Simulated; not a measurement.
# BiBr3 bilayer (AB) in a perpendicular field, part 2 of 4

What dipole does a perpendicular field induce in the BiBr3 bilayer (AB), and does the gap follow? A positive field points along +c.

Plane-wave DFT, PBE-D3(BJ), built-in PAW.

So far, gap on the k-mesh (eV): step 2 (relaxing the slab) 2.87.

**3. Atoms held, field 0, start network**

A sawtooth potential applies the field, turning back in the middle of the vacuum. With the dipole correction the typed value is the field outside the slab. The induced dipole is small, so the SCF threshold is tight.

The cell differs from the one that the last finished run ended in (c 49.557 → 27.757 Å).

Contents of input.yaml:

```yaml
crystal:
  lattice:
    - [7.158022115, 0.0, 0.0]
    - [-3.5790110575, 6.1990289925, 0.0]
    - [0.0, 0.0, 27.7567914881]
  atoms:
    - { symbol: Br, position: [0.6553737591, -0.0010688409, 0.3242449692] }
    - { symbol: Br, position: [0.0010688409, 0.6564426, 0.3242449692] }
    - { symbol: Br, position: [0.3435574, 0.3446262409, 0.3242449692] }
    - { symbol: Bi, position: [0.3333333333, 0.6666666667, 0.3849580621] }
    - { symbol: Bi, position: [0.6666666667, 0.3333333333, 0.3846778285] }
    - { symbol: Br, position: [0.3391784115, 0.0011769859, 0.4444941918] }
    - { symbol: Br, position: [-0.0011769859, 0.3380014256, 0.4444941918] }
    - { symbol: Br, position: [0.6619985744, 0.6608215885, 0.4444941918] }
    - { symbol: Br, position: [0.3274882552, 0.3321563474, 0.5555058082] }
    - { symbol: Br, position: [0.6678436526, 0.9953319078, 0.5555058082] }
    - { symbol: Br, position: [0.0046680922, 0.6725117448, 0.5555058082] }
    - { symbol: Bi, position: [0.0, 0.0, 0.6153221715] }
    - { symbol: Bi, position: [0.3333333333, 0.6666666667, 0.6150419379] }
    - { symbol: Br, position: [0.0112929076, 0.3344021742, 0.6757550308] }
    - { symbol: Br, position: [0.6655978258, 0.6768907334, 0.6757550308] }
    - { symbol: Br, position: [0.3231092666, 0.9887070924, 0.6757550308] }
kpoints:
  mp_grid: { grid: [12, 12, 1] }
  band_path:
    path: [[0, 0, 0], [0.5, 0, 0], [0.33333333, 0.33333333, 0], [0, 0, 0]]
    npoints: 16
hamiltonian:
  xc: pbe
  dispersion: d3bj
scf:
  occupations: { method: fermi_dirac, width: 0.05 }
  convergence: { dr2_threshold: 1.0e-10 }
efield:
  axis: 3
  dipole_correction: true
  ramp_position: 0.97
  ramp_width: 0.06
  amplitude: 0
output:
  dos: { projected: true, e_range: [-6, 5] }
  bader: true
  write_potential: true
  write_density: true
  volumetric_format: npy
  elf: true
```

Launch:

```bash
$ dft run input.yaml --threads 4 --pin off --max-ram 12288MiB --backend cpu --events-out ev --progress --plain --runs-dir out
```

Numbers of over 12 decimals in the logs are rounded to 6 here.

Log:

```text
[...]
Crystal: 16 atoms, lattice volume = 1231.646 Å³
Basis set: ecut = 420 eV, 24015 PW (Γ)
Bands: 88, of which v1, the nominal top of the filled ones, is band 72 counted from 1 (71 counted from 0)
Symmetry: 3 space group operations
k-points: 26 of 144 (time reversal used)
[...]
SCF iter   1: F=—  HF=-82999.875464 eV  |F-HF|=—  |Δ(HF+E_count)|=         —  Δρ=5.82e-4  dr2=1.47e-2  ethr=1.77e-3  p=0.000 e·Å  D=1.97e-11 V/Å  ΔV_dip=-0.00 eV  dr2_dipole=3.78e-9  V_vac-E_F(+/−)=5.63/5.63 eV  ⟨swp⟩=17.9  Hψ=14764  notcnv=0  defer=3
efield: sawtooth ramp at fractional position 0.9700 (set: `efield.ramp_position`, or a place that a band, a saddle search or an elastic batch's reference lends), width 0.0600; the density the first Hamiltonian is built on has a dipole p = 0.000 e·Å; the dipole correction subtracts the counter field D = 1.97e-11 V/Å, which shifts the + side's vacuum level by -0.00 eV against the − side's; the planar-averaged density in the ramp window peaks in size at 6.0e-7 e/Å³
[...]
SCF iter   2: F=—  HF=-82999.878241 eV  |F-HF|=—  |Δ(HF+E_count)|=   2.78e-3  Δρ=4.20e-4  dr2=8.01e-3  ethr=1.02e-5  p=-0.000 e·Å  D=-7.63e-6 V/Å  ΔV_dip=0.00 eV  dr2_dipole=8.44e-9  V_vac-E_F(+/−)=5.59/5.59 eV  ⟨swp⟩=2.1  Hψ=4546  notcnv=0  defer=93
[...]
SCF iter  11: F=-82999.878889 eV  HF=-82999.878889 eV  |F-HF|=2.18e-10  |Δ(HF+E_count)|=  1.60e-10  Δρ=3.22e-8  dr2=2.65e-11  ethr=1.00e-12  p=-0.000 e·Å  D=-4.47e-8 V/Å  ΔV_dip=0.00 eV  dr2_dipole=5.94e-13  V_vac-E_F(+/−)=5.59/5.59 eV  ⟨swp⟩=13.9  Hψ=8464  notcnv=0
SCF 1 converged in 11 iterations: F = -82999.878889 eV  dr2 = 2.65e-11
[...]
NSCF: frozen V_eff on 49 k-points
efield: sawtooth ramp at fractional position 0.9700 (kept from the solve that this one continues, or follows in the run), width 0.0600; the density the first Hamiltonian is built on has a dipole p = -0.000 e·Å; the dipole correction subtracts the counter field D = -4.47e-8 V/Å, which shifts the + side's vacuum level by +0.00 eV against the − side's; the planar-averaged density in the ramp window peaks in size at 5.6e-7 e/Å³
[...]
SCF converged after 11 iterations
Free energy (F): -82999.878889 eV
[...]
Internal energy: -82999.878889 eV  (E = F + TS)
E sigma→0 (E₀):  -82999.878889 eV
Fermi energy:    -1.124591 eV
Dipole field:    D = 0.000000 V/Å  (p = 0.000003 e·Å, saw-weighted, corrected)
Work function:   Φ+ = 5.5904 eV   Φ− = 5.5904 eV
Levels:          The Fermi level and band energies are counted from a zero that moves with the ramp; work functions are not
[...]
--- Band table (eV; the first three rows and the last of 26) ---
  k-point 0: bands = [... 68 lower, -3.0319, -2.8481, -2.7627, -2.6367, 0.2296, 0.3037, 0.9624, 0.9624, ... 12 higher]
  k-point 1: bands = [... 68 lower, -2.9445, -2.8039, -2.7536, -2.6336, 0.2835, 0.3513, 0.9427, 0.9657, ... 12 higher]
  k-point 2: bands = [... 68 lower, -2.8637, -2.7451, -2.7193, -2.6374, 0.4125, 0.4677, 0.9079, 0.9840, ... 12 higher]
  k-point 25: bands = [... 68 lower, -2.9565, -2.8339, -2.8339, -2.7659, 0.6141, 0.6740, 0.6740, 0.8002, ... 12 higher]
--- Bader charges: 16 sites ---
  site symbol  charge [e]  shift [e]
     0     Br     -0.4742     0.0000
     1     Br     -0.4742     0.0000
     2     Br     -0.4742     0.0000
     3     Bi      1.4233     0.0000
     4     Bi      1.4222     0.0000
     5     Br     -0.4743     0.0000
     6     Br     -0.4743     0.0000
     7     Br     -0.4743     0.0000
     8     Br     -0.4743     0.0000
     9     Br     -0.4743     0.0000
    10     Br     -0.4743     0.0000
    11     Bi      1.4222     0.0000
    12     Bi      1.4233     0.0000
    13     Br     -0.4742     0.0000
    14     Br     -0.4742     0.0000
    15     Br     -0.4742     0.0000
  estimated error of the sums over rays = 4.4e-4 e
```

Run time: 4.3 min. Hardware: 4 threads of Arm Neoverse V1, shared host; peak memory 5.1 GiB.

Reading the cycles: dr2 is the Hartree energy of the density residual (eV), the measure of convergence; HF is the Harris–Foulkes estimate of the energy, which meets the free energy F at convergence.

Numbers from this step:

* gap on the k-mesh: 2.863 eV
* dipole along the normal: 2.54e-6 e·Å
* gap along the path: 2.863 eV
* smallest direct gap along the path: 2.866 eV
* ionisation energy, upper face: 7.099 eV
* electron affinity, upper face: 4.236 eV
* gap, the smaller of path and mesh: 2.863 eV

Running mean over a fixed 2.7 Å (it still follows the layers) of the planar mean; the ramp of the sawtooth is left out. Electron's electrostatic potential energy less the Fermi level against z:

```tsv
z (Å)	electron's electrostatic potential energy less the Fermi level (eV)
3.5	5.59
4.0	5.59
4.5	5.59
5.0	5.59
5.5	5.59
6.0	5.57
6.5	5.47
7.0	4.97
7.5	3.31
8.0	1.14
8.5	-0.361
9.0	-1.91
9.5	-3.90
10.0	-4.66
10.5	-3.99
11.0	-4.21
11.5	-4.74
12.0	-3.43
12.5	-1.47
13.0	-0.184
13.5	0.964
14.0	1.29
14.5	0.424
15.0	-0.722
15.5	-2.38
16.0	-4.29
16.5	-4.63
17.0	-3.95
17.5	-4.31
18.0	-4.56
18.5	-2.95
19.0	-1.06
19.5	0.261
20.0	2.17
20.5	4.27
21.0	5.32
21.5	5.53
22.0	5.58
22.5	5.59
23.0	5.59
23.5	5.59
24.0	5.59
24.5	5.59
```

The density of states has structure finer than the step of the table below, so its rows give means over 0.2 eV, whole bins alone (the curve runs from -6 to 3.35 eV). Peaks (eV: height): -3.57: 52.4, -2.91: 49.7, -2.44: 66.7, -2.09: 72.9, -1.97: 81.6, -1.92: 76.0, -1.62: 64.0.

Density of states against energy, zero at the Fermi level of the run, which the smearing sets inside the gap; means over each step:

```tsv
energy (eV)	density of states (states/eV a cell)
-5.2	0
-5.0	4.50
-4.8	22.2
-4.6	18.8
-4.4	13.5
-4.2	9.46
-4.0	16.9
-3.8	14.6
-3.6	16.5
-3.4	6.22
-3.2	0.910
-3.0	22.8
-2.8	25.5
-2.6	31.0
-2.4	31.6
-2.2	32.4
-2.0	48.4
-1.8	12.4
-1.6	33.8
-1.4	1.03
-1.2	0
-1.0	0
-0.8	0
-0.6	0
-0.4	0
-0.2	0
0.0	0
0.2	0
0.4	0
0.6	0
0.8	0
1.0	0
1.2	0
1.4	1.08
1.6	5.18
1.8	14.4
2.0	14.9
2.2	20.7
2.4	13.6
2.6	20.4
2.8	10.3
3.0	10.9
3.2	3.19
```

Projected DOS per atom over height of the atomic layer and energy from the Fermi level. Layers: Br3 Bi2 Br3 Br3 Bi2 Br3 from below.

Ten even steps from '_' (0.00 states/eV) to '@' (3.03 states/eV), each cell a mean:
```
__::____::__
..##....##..
..@@....@@..
..##....##..
__..____..__
____________
____________
____________
____________
____________
____________
--..====..--
%%__%%%%__%%
@@__%%%%__@@
##__****__##
____....____
::::----::::
::--::::--::
::==----==::
..::....::..
____________
____________
```
Columns: height of the atomic layer (Å) from 9 to 18.8 (not evenly spaced); rows upwards: energy from the Fermi level (eV) from -5.96 to 3.31.

Electronic bands along the path, in eV, zero at the Fermi level of the run, which the smearing sets inside the gap:

```tsv
point	band 69	band 70	band 71	band 72	band 73	band 74	band 75	band 76
Γ	-1.91	-1.72	-1.64	-1.51	1.35	1.43	2.09	2.09
halfway	-1.69	-1.63	-1.55	-1.53	1.66	1.72	2.02	2.13
M	-1.82	-1.66	-1.58	-1.56	1.80	1.88	1.93	2.05
halfway	-1.82	-1.70	-1.64	-1.60	1.75	1.83	1.88	2.00
K	-1.83	-1.71	-1.71	-1.64	1.74	1.80	1.80	1.92
halfway	-1.69	-1.62	-1.58	-1.54	1.66	1.74	2.10	2.12
Γ	-1.91	-1.72	-1.64	-1.51	1.35	1.43	2.09	2.09
```

Electrostatic potential energy in the ca plane at fractional y = 0.656, with atoms of Br and Bi within 0.2 Å of it. With pseudopotentials it is smooth inside the atoms' cores, unlike the true potential.

Ten even steps from '0' (-77 eV) to '9' (4 eV), each cell a mean:
```
51015999999999999830017999999999999999999999
85358999999999999974368999999999999999999999
98889999999999999998899999999999999999999999
99999999998889999999999999998899999999999999
99999999985347999999999999985458999999999999
99999999961004899999999999951016999999999999
99999999960003899999999999840005999999999999
99999999973126999999999999962137999999999999
99999999988678999999999999987679999999999999
99999888889999999999998888899999999999999999
99998643589999999999997534689999999999999999
99987300168999999999985100379999999999999999
99986100058999999999984000178999999999999999
99987300168999999999985100379999999999999999
99998643579999999999997534689999999999999999
99999887899999999999998878899999999999999999
97678999999999999987789999999999999999999999
62126999999999999952148999999999999999999999
40004899999999999830016999999999999999999999
```
Columns run along c (16.0 Å, from fractional 0.30 to 0.87 of the cell; values clipped at the 3rd and 97th percentile), rows up along a (7.2 Å). Atoms in or near the plane, at fractional coordinates: Br at (0.32, 0.00), Bi at (0.38, 0.33), Br at (0.44, 0.66), Br at (0.56, 0.00), Bi at (0.62, 0.33), Br at (0.68, 0.67).

Valence density in the ca plane at fractional y = 0.656, with atoms of Br and Bi within 0.2 Å of it. It is the smooth field of the valence electrons, not physical close to the nuclei.

Ten steps, logarithmic in the rise over the least value, from '0' (0.0 e/Å³) to '9' (7.4 e/Å³), each cell a mean:
```
00000000000000012455555310000000013554554210
00000000000000001355554210000000012455553210
00000000000000001234432111112221001234432100
00000000000000000112221111234442100112211011
00000000000000000000000012355554210000000012
00000000000000000000000012455455310000000013
00000000000000000000000012454355310000000013
00000000000000000000000012455555310000000113
00000000000000000000011122345543200000011122
00000000000000000000112344333322100000112343
00000000000000000000124677532110000001135676
00000000000000000000136899742100000001247998
00000000000000000000136999852100000001248999
00000000000000000001136899742100000001247998
00000000000000000011234677531100000011235676
00000000000000000123333343321100001123333443
00000000000000001345554321111000001345543221
00000000000000002455554311000000012455554210
00000000000000012554355310000000013554454210
```
Columns run along c (16.0 Å, from fractional 0.07 to 0.64 of the cell), rows up along a (7.2 Å). Atoms in or near the plane, at fractional coordinates: Br at (0.32, 0.00), Bi at (0.38, 0.33), Br at (0.44, 0.66), Br at (0.56, 0.00), Bi at (0.62, 0.33).

ELF in the ca plane at fractional y = 0.656, with atoms of Br and Bi within 0.2 Å of it. It is the smooth field of the valence electrons, not physical close to the nuclei.

Ten even steps from '0' (0.00) to '9' (0.89), each cell a mean:
```
00000000000001358982169730000000048961289720
00000000000000247998899620011110027998898510
00000000000000125789987300246653003789986200
00000000000000002356653102589987400356652003
00000000000000000011110014898799720012210016
00000000000000000000000026982159940000000037
00000000000000000000000026971049950000000037
00000000000000000000000014895489840000000026
00000000000000000000000112589999720000001123
00000000000000000000012333346776300000012333
00000000000000000000124444432332000000134444
00000000000000000000134312442100000000244213
00000000000000000000134221342000000000244121
00000000000000000000134312442000000000244213
00000000000000001233333444431000000233234444
00000000000000124678753333310000003677643333
00000000000000247899997421100000016899985321
00000000000001358995489620000000038985698510
00000000000001368970049740000000048950179620
```
Columns run along c (16.0 Å, from fractional 0.07 to 0.64 of the cell), rows up along a (7.2 Å). Atoms in or near the plane, at fractional coordinates: Br at (0.32, 0.00), Bi at (0.38, 0.33), Br at (0.44, 0.66), Br at (0.56, 0.00), Bi at (0.62, 0.33).

The gap is 2.86 eV, with the valence edge 7.10 eV and the conduction edge 4.24 eV under the upper vacuum level. Spin-orbit coupling, left out in this run, matters for the bands of elements this heavy.

**4. Atoms held, field 0.03 V/Å**

Changes to input.yaml since step 3:

```diff
@@ -38,6 +38,4 @@
   ramp_width: 0.06
-  amplitude: 0
+  amplitude: 0.03
 output:
-  dos: { projected: true, e_range: [-6, 5] }
-  bader: true
   write_potential: true
@@ -45,2 +43 @@
   volumetric_format: npy
-  elf: true
```

Log:

```text
[...]
Crystal: 16 atoms, lattice volume = 1231.646 Å³
Basis set: ecut = 420 eV, 24015 PW (Γ)
Bands: 88, of which v1, the nominal top of the filled ones, is band 72 counted from 1 (71 counted from 0)
Symmetry: 3 space group operations
k-points: 26 of 144 (time reversal used)
[...]
k-point 0: bands = [... 68 lower, -3.0328, -2.8513, -2.7585, -2.6357, 0.2228, 0.3105, 0.9522, 0.9522, ... 12 higher]
  k-point 1: bands = [... 68 lower, -2.9460, -2.8076, -2.7485, -2.6321, 0.2762, 0.3586, 0.9360, 0.9562, ... 12 higher]
  k-point 2: bands = [... 68 lower, -2.8672, -2.7464, -2.7172, -2.6339, 0.4040, 0.4761, 0.9041, 0.9741, ... 12 higher]
  k-point 25: bands = [... 68 lower, -2.9556, -2.8511, -2.8156, -2.7637, 0.6112, 0.6538, 0.6935, 0.8030, ... 12 higher]
[key lines of the parts left out:]
SCF converged after 13 iterations
Free energy (F): -82999.879964 eV
Fermi energy:    -1.125174 eV
Dipole field:    D = 0.010526 V/Å  (p = 0.071646 e·Å, saw-weighted, corrected)
```

Elapsed: 3.9 min, on 4 threads; peak memory 4.3 GiB.

The dipole is 0.0716 e·Å, and the gap 2.854 eV.

**5. Atoms held, field -0.03 V/Å**

Changes to input.yaml since step 4:

```diff
@@ -38,3 +38,3 @@
   ramp_width: 0.06
-  amplitude: 0.03
+  amplitude: -0.03
 output:
```

Log:

```text
[...]
Crystal: 16 atoms, lattice volume = 1231.646 Å³
Basis set: ecut = 420 eV, 24015 PW (Γ)
Bands: 88, of which v1, the nominal top of the filled ones, is band 72 counted from 1 (71 counted from 0)
Symmetry: 3 space group operations
k-points: 26 of 144 (time reversal used)
[...]
k-point 0: bands = [... 68 lower, -3.0328, -2.8513, -2.7585, -2.6357, 0.2228, 0.3105, 0.9522, 0.9522, ... 12 higher]
  k-point 1: bands = [... 68 lower, -2.9460, -2.8076, -2.7485, -2.6321, 0.2762, 0.3586, 0.9360, 0.9562, ... 12 higher]
  k-point 2: bands = [... 68 lower, -2.8672, -2.7464, -2.7172, -2.6339, 0.4040, 0.4761, 0.9041, 0.9741, ... 12 higher]
  k-point 25: bands = [... 68 lower, -2.9556, -2.8511, -2.8156, -2.7637, 0.6112, 0.6538, 0.6935, 0.8030, ... 12 higher]
[key lines of the parts left out:]
SCF converged after 13 iterations
Free energy (F): -82999.879964 eV
Fermi energy:    -1.125174 eV
Dipole field:    D = -0.010526 V/Å  (p = -0.071646 e·Å, saw-weighted, corrected)
```

Elapsed: 3.9 min, on 4 threads; peak memory 4.3 GiB; 15 min of CPU time.

The dipole is -0.0716 e·Å, and the gap 2.854 eV.

**6. Atoms held, field 0.15 V/Å**

Changes to input.yaml since step 5:

```diff
@@ -36,5 +36,5 @@
   dipole_correction: true
-  ramp_position: 0.97
-  ramp_width: 0.06
-  amplitude: -0.03
+  ramp_position: 0.9604
+  ramp_width: 0.0793
+  amplitude: 0.15
 output:
```

Log:

```text
[...]
Crystal: 16 atoms, lattice volume = 1231.646 Å³
Basis set: ecut = 420 eV, 24015 PW (Γ)
Bands: 88, of which v1, the nominal top of the filled ones, is band 72 counted from 1 (71 counted from 0)
Symmetry: 3 space group operations
k-points: 26 of 144 (time reversal used)
[...]
k-point 0: bands = [... 68 lower, -2.9439, -2.8884, -2.6969, -2.6130, 0.1431, 0.3886, 0.8695, 0.8695, ... 12 higher]
  k-point 1: bands = [... 68 lower, -2.9467, -2.8400, -2.6836, -2.6005, 0.1949, 0.4380, 0.8600, 0.8747, ... 12 higher]
  k-point 2: bands = [... 68 lower, -2.9207, -2.7821, -2.6618, -2.5774, 0.3198, 0.5573, 0.8427, 0.8934, ... 12 higher]
  k-point 25: bands = [... 68 lower, -2.9228, -2.9017, -2.7353, -2.7203, 0.5568, 0.5675, 0.7555, 0.8556, ... 12 higher]
[key lines of the parts left out:]
SCF converged after 13 iterations
Free energy (F): -82999.905758 eV
Fermi energy:    -1.131565 eV
Dipole field:    D = 0.052635 V/Å  (p = 0.358260 e·Å, saw-weighted, corrected)
```

It took 4 min on 4 threads; peak memory 4.3 GiB; 16 min of CPU time.

The dipole is 0.358 e·Å, and the gap 2.709 eV.

**7. Single point, field 0.25 V/Å**

Changes to input.yaml since step 6:

```diff
@@ -38,3 +38,3 @@
   ramp_width: 0.0793
-  amplitude: 0.15
+  amplitude: 0.25
 output:
```

Log:

```text
[...]
Crystal: 16 atoms, lattice volume = 1231.646 Å³
Basis set: ecut = 420 eV, 24015 PW (Γ)
Bands: 88, of which v1, the nominal top of the filled ones, is band 72 counted from 1 (71 counted from 0)
Symmetry: 3 space group operations
k-points: 26 of 144 (time reversal used)
[...]
k-point 0: bands = [... 68 lower, -2.8559, -2.8559, -2.6301, -2.5751, 0.0661, 0.4629, 0.7947, 0.7947, ... 12 higher]
  k-point 1: bands = [... 68 lower, -2.8673, -2.8407, -2.6164, -2.5524, 0.1177, 0.5119, 0.7865, 0.8002, ... 12 higher]
  k-point 2: bands = [... 68 lower, -2.8957, -2.8079, -2.5937, -2.5130, 0.2422, 0.6275, 0.7761, 0.8193, ... 12 higher]
  k-point 25: bands = [... 68 lower, -2.8754, -2.8634, -2.6635, -2.6602, 0.4889, 0.4921, 0.7658, 0.9204, ... 12 higher]
[key lines of the parts left out:]
SCF converged after 13 iterations
Free energy (F): -82999.953532 eV
Fermi energy:    -1.135555 eV
Dipole field:    D = 0.087744 V/Å  (p = 0.597228 e·Å, saw-weighted, corrected)
```

The job ended after 4 min (4 threads; peak memory 4.3 GiB).

The dipole is 0.597 e·Å, and the gap 2.560 eV.

**8. Atoms held, field -0.25 V/Å**

Changes to input.yaml since step 7:

```diff
@@ -38,4 +38,6 @@
   ramp_width: 0.0793
-  amplitude: 0.25
+  amplitude: -0.25
 output:
+  dos: { projected: true, e_range: [-6, 5] }
+  bader: true
   write_potential: true
@@ -43 +45,2 @@
   volumetric_format: npy
+  elf: true
```

Log:

```text
[...]
Crystal: 16 atoms, lattice volume = 1231.646 Å³
Basis set: ecut = 420 eV, 24015 PW (Γ)
Bands: 88, of which v1, the nominal top of the filled ones, is band 72 counted from 1 (71 counted from 0)
Symmetry: 3 space group operations
k-points: 26 of 144 (time reversal used)
[...]
1     Br     -0.4599     0.0000
     2     Br     -0.4599     0.0000
     3     Bi      1.4231     0.0000
     4     Bi      1.4224     0.0000
     5     Br     -0.4844     0.0000
     6     Br     -0.4844     0.0000
     7     Br     -0.4844     0.0000
[...]
12     Bi      1.4229     0.0000
    13     Br     -0.4883     0.0000
    14     Br     -0.4883     0.0000
    15     Br     -0.4883     0.0000
  estimated error of the sums over rays = 4.4e-4 e
[key lines of the parts left out:]
SCF converged after 13 iterations
Free energy (F): -82999.953532 eV
Fermi energy:    -1.135105 eV
Dipole field:    D = -0.087744 V/Å  (p = -0.597230 e·Å, saw-weighted, corrected)
```

It took 4.5 min on 4 threads; peak memory 5.1 GiB; 18 min of CPU time.

The dipole is -0.597 e·Å, and the gap 2.560 eV.

(Continued in part 3 of 4.)

[Logs are printed without paths, hosts, clocks, repeated set-up lines and the standing remarks that a program may print on its own settings, such as how far it seeks lower states.]

[Hosts, paths, dates, database ids (printed as entryN), source tags and the programs' standing remarks are cut or masked in the printed files.]

[Maps of the electrostatic potential energy from the program leave out the sawtooth potential of an applied field or a dipole correction, so their vacuum need not be flat; planar profiles and work functions include it.]

[The density of states shown here was stored with 400 of the rows of the run's finer table, so its peaks can read low, often by over a quarter, or be missed, and its means over a window can be off by a tenth or more.]
